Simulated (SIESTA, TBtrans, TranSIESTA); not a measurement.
# Transport through 2 layers of 1T-ZrSe2 between Ca(111) leads, the lead typed as fcc

Aim: how much does the transmission of 2 layers of 1T-ZrSe2 between Ca(111) leads, the lead typed as fcc hang on the level of theory, and what does each level cost? The current runs along the third cell vector; the first and last atoms are layers of the leads.

Calculated with SIESTA 5.4.2, TranSIESTA 5.4.2 and TBtrans 5.4.2; PBE, numerical atomic orbitals (DZP), PseudoDojo norm-conserving files converted to PSML; other levels are named step by step, in the first sound run; inputs show where later runs differ.

## 1. The structure

The cell holds 18 atoms: 12 Ca, 4 Se and 2 Zr. Its edges and angles: a = 3.903 Å, b = 3.903 Å, c = 49.017 Å, α = 90.0°, β = 90.0°, γ = 60.0°. Regions: left electrode layer, 3 atoms (3 Ca); scattering region, 12 atoms (6 Ca, 4 Se and 2 Zr); right electrode layer, 3 atoms (3 Ca). The structure's axis is c.

Coordinates:

```cif
data_structure
_symmetry_space_group_name_H-M 'P 1'
_symmetry_Int_Tables_number 1
_cell_length_a 3.9032
_cell_length_b 3.9032
_cell_length_c 49.0167
_cell_angle_alpha 90.000
_cell_angle_beta 90.000
_cell_angle_gamma 60.000
_cell_volume 646.73
loop_
_atom_site_label
_atom_site_type_symbol
_atom_site_fract_x
_atom_site_fract_y
_atom_site_fract_z
_atom_site_occupancy
Ca1 Ca 0.00000 0.00000 0.03251 1
Ca2 Ca 0.33333 0.33333 0.09753 1
Ca3 Ca 0.66667 0.66667 0.16255 1
Ca4 Ca 0.00000 0.00000 0.22756 1
Ca5 Ca 0.33333 0.33333 0.29258 1
Ca6 Ca 0.66667 0.66667 0.35760 1
Se7 Se 0.00000 0.00000 0.40452 1
Zr8 Zr 0.33333 0.33333 0.43696 1
Se9 Se 0.66667 0.66667 0.46940 1
Se10 Se 0.00000 0.00000 0.53060 1
Zr11 Zr 0.33333 0.33333 0.56304 1
Se12 Se 0.66667 0.66667 0.59548 1
Ca13 Ca 0.00000 0.00000 0.64240 1
Ca14 Ca 0.33333 0.33333 0.70742 1
Ca15 Ca 0.66667 0.66667 0.77244 1
Ca16 Ca 0.00000 0.00000 0.83745 1
Ca17 Ca 0.33333 0.33333 0.90247 1
Ca18 Ca 0.66667 0.66667 0.96749 1
```

## 2. The electrode

The half-infinite leads enter through self-energies, which come from the Hamiltonian of one bulk principal layer. This run also gives the lead's Fermi level, to which the junction is matched.

Contents of ELEC.fdf:

```
SystemLabel ELEC
NumberOfAtoms 3
NumberOfSpecies 3
%block ChemicalSpeciesLabel
  1 20 Ca
  2 34 Se
  3 40 Zr
%endblock ChemicalSpeciesLabel
LatticeConstant 1.0 Ang
%block LatticeVectors
  3.903229 0.000000 0.000000
  1.951615 3.380296 0.000000
  0.000000 0.000000 9.560920
%endblock LatticeVectors
AtomicCoordinatesFormat Ang
%block AtomicCoordinatesAndAtomicSpecies
  0.000000 0.000000 1.593487 1
  1.951615 1.126765 4.780460 1
  3.903229 2.253531 7.967434 1
%endblock AtomicCoordinatesAndAtomicSpecies
XC.Functional GGA
XC.Authors PBE
PAO.BasisSize DZP
PAO.EnergyShift 0.01 Ry
PAO.SplitNorm 0.15
Mesh.Cutoff 300 Ry
ElectronicTemperature 300 K
Spin non-polarized
MaxSCFIterations 200
SCF.MustConverge true
SCF.DM.Tolerance 0.0001
SCF.H.Tolerance 0.001 eV
SCF.Mixer.Method Pulay
SCF.Mixer.Weight 0.05
SCF.Mixer.History 10
WriteMullikenPop 1
%block kgrid.MonkhorstPack
  8 0 0 0.0
  0 8 0 0.0
  0 0 10 0.0
%endblock kgrid.MonkhorstPack
Diag.ParallelOverK true
TS.HS.Save true
TS.DE.Save true
```

Launch:

```bash
$ OMP_NUM_THREADS=1 mpirun -n 4 siesta ELEC.fdf > dzp.lead.out
```

What it wrote:

```text
[set-up: chosen lines alone; mixer, timer, moment and ruler lines and repeats of a warning are left out throughout]
                           *  WELCOME TO SIESTA  *
reinit: Reading from file ELEC.fdf
reinit: System Label: ELEC
Semicore shell(s) with  8 electrons included in the valence for Ca
Semicore shell(s) with 10 electrons included in the valence for Se
Semicore shell(s) with  8 electrons included in the valence for Zr
%block PAO.Basis                 # Define Basis set
# WARNING: This information might be incomplete!
Ca                    4                    # Species label, number of l-shells
 n=3   0   1                         # n, l, Nzeta
   3.189
   1.000
 n=4   0   2                         # n, l, Nzeta
   8.412      6.393
   1.000      1.000
 n=3   1   1                         # n, l, Nzeta
   3.626
   1.000
 n=4   1   1                         # n, l, Nzeta
   8.412
   1.000
Se                    4                    # Species label, number of l-shells
 n=4   0   2                         # n, l, Nzeta
   4.566      3.195
   1.000      1.000
 n=4   1   2                         # n, l, Nzeta
   5.831      4.139
   1.000      1.000
 n=3   2   1                         # n, l, Nzeta
   2.360
   1.000
 n=4   2   1                         # n, l, Nzeta
   5.831
   1.000
Zr                    5                    # Species label, number of l-shells
 n=4   0   1                         # n, l, Nzeta
   3.170
   1.000
 n=5   0   2                         # n, l, Nzeta
   7.890      5.955
   1.000      1.000
 n=4   1   1                         # n, l, Nzeta
   3.633
   1.000
 n=5   1   1                         # n, l, Nzeta
   7.890
   1.000
 n=4   2   2                         # n, l, Nzeta
   6.204      4.343
   1.000      1.000
%endblock PAO.Basis
siesta: System type = bulk
initatomlists: Number of atoms, orbitals, and projectors:      3    27    54
redata: Spin configuration                          = none
redata: Mesh Cutoff                                 =   300.0000 Ry
redata: Max. number of SCF Iter                     =      200
Total number of electrons:    30.000000
siesta: k-grid: Number of k-points = 360
Attempting to read DM from file... Failed...
InitMesh: MESH = 36 x 36 x 100 = 129600
InitMesh: Mesh cutoff (required, used) =   300.000   302.345 Ry
[...]
iscf     Eharris(eV)        E_KS(eV)     FreeEng(eV)     dDmax    Ef(eV) dHmax(eV)
   scf:    1    -3149.948983    -3156.139180    -3156.144256  0.453976 -3.015260  2.284363
   scf:    2    -3156.177379    -3156.158341    -3156.163428  0.010635 -3.021040  2.142447
   scf:    3    -3156.401813    -3156.292392    -3156.297595  0.144338 -3.104606  0.026425
   scf:    4    -3156.287525    -3156.290177    -3156.295389  0.018648 -3.119076  0.280747
   scf:    5    -3156.294271    -3156.292403    -3156.297604  0.016437 -3.110734  0.015495
   scf:    6    -3156.292416    -3156.292410    -3156.297611  0.000825 -3.110572  0.002522
mix: Pulay -- inversion failed, > SVD [rank/size] 3 / 5
   scf:    7    -3156.292410    -3156.292410    -3156.297611  0.000156 -3.110487  0.000029
   scf:    8    -3156.292410    -3156.292410    -3156.297611  0.000001 -3.110486  0.000026
SCF Convergence by DM+H criterion
max |DM_out - DM_in|         :     0.0000007185
max |H_out - H_in|      (eV) :     0.0000261075
SCF cycle converged after 8 iterations
[...]
siesta: E_KS(eV) =            -3156.2924
[...]
Max    0.000479    constrained
[...]
siesta: Final energy (eV):
siesta:  Band Struct. =    -806.712752
siesta:       Kinetic =    1058.421541
siesta:       Hartree =     788.598043
siesta:         Edftu =       0.000000
siesta:       Eso     =       0.000000
siesta:    Ext. field =       0.000000
siesta:         Exch. =    -551.104997
siesta:         Corr. =     -40.062578
siesta:     Bulk bias =       0.000000
siesta:   Exch.-corr. =    -591.167575
siesta:  Ion-electron =   -2885.791706
siesta:       Ion-ion =   -1526.352713
siesta:       Ekinion =       0.000000
siesta: D3 dispersion =       0.000000
siesta:         Total =   -3156.292410
siesta:         Fermi =      -3.110486
[...]
WARNING: BASIS_ENTHALPY and BASIS_HARRIS_ENTHALPY files are deprecated. They will be removed in future releases.
[...]
Mulliken Atomic Populations:
Atom #   charge [q] valence [e]  Species
     1     0.000008    9.999992  Ca
     2    -0.000016   10.000016  Ca
     3     0.000008    9.999992  Ca
--------------------
 Total     0.000000
[...]
Job completed
Job completed
```

It took 9 s on 4 MPI ranks of Intel Xeon at 2.70GHz, shared host; peak memory 0.76 GiB.

Numbers from this step:

```yaml
free_energy: -3156.2976 eV
fermi_energy: -3.110 eV
orbitals: 27
largest_coupling_past_the_next_principal_layer: 0 eV
```

SIESTA lists orbital radii in bohr. The longest on the lead's atoms, 8.41 bohr, is 4.45 Å, so two such orbitals overlap up to 8.90 Å; the nearest atoms of layers two apart are 12.95 Å apart. The projectors of the pseudopotentials let the Hamiltonian reach a little farther than the overlap.

A principal layer may touch only the next one. The stored Hamiltonian has no element past the next layer.

(Part 1 of 4 ends here.)

[Logs are printed without paths, hosts, clocks, repeated set-up lines and the standing remarks that a program may print on its own settings, such as how far it seeks lower states.]

[Hosts, paths, dates, database ids (printed as entryN), source tags and the programs' standing remarks are cut or masked in the printed files.]

[The hand estimate by Mott's formula is printed only where it lies within 25 % of the full integral.]
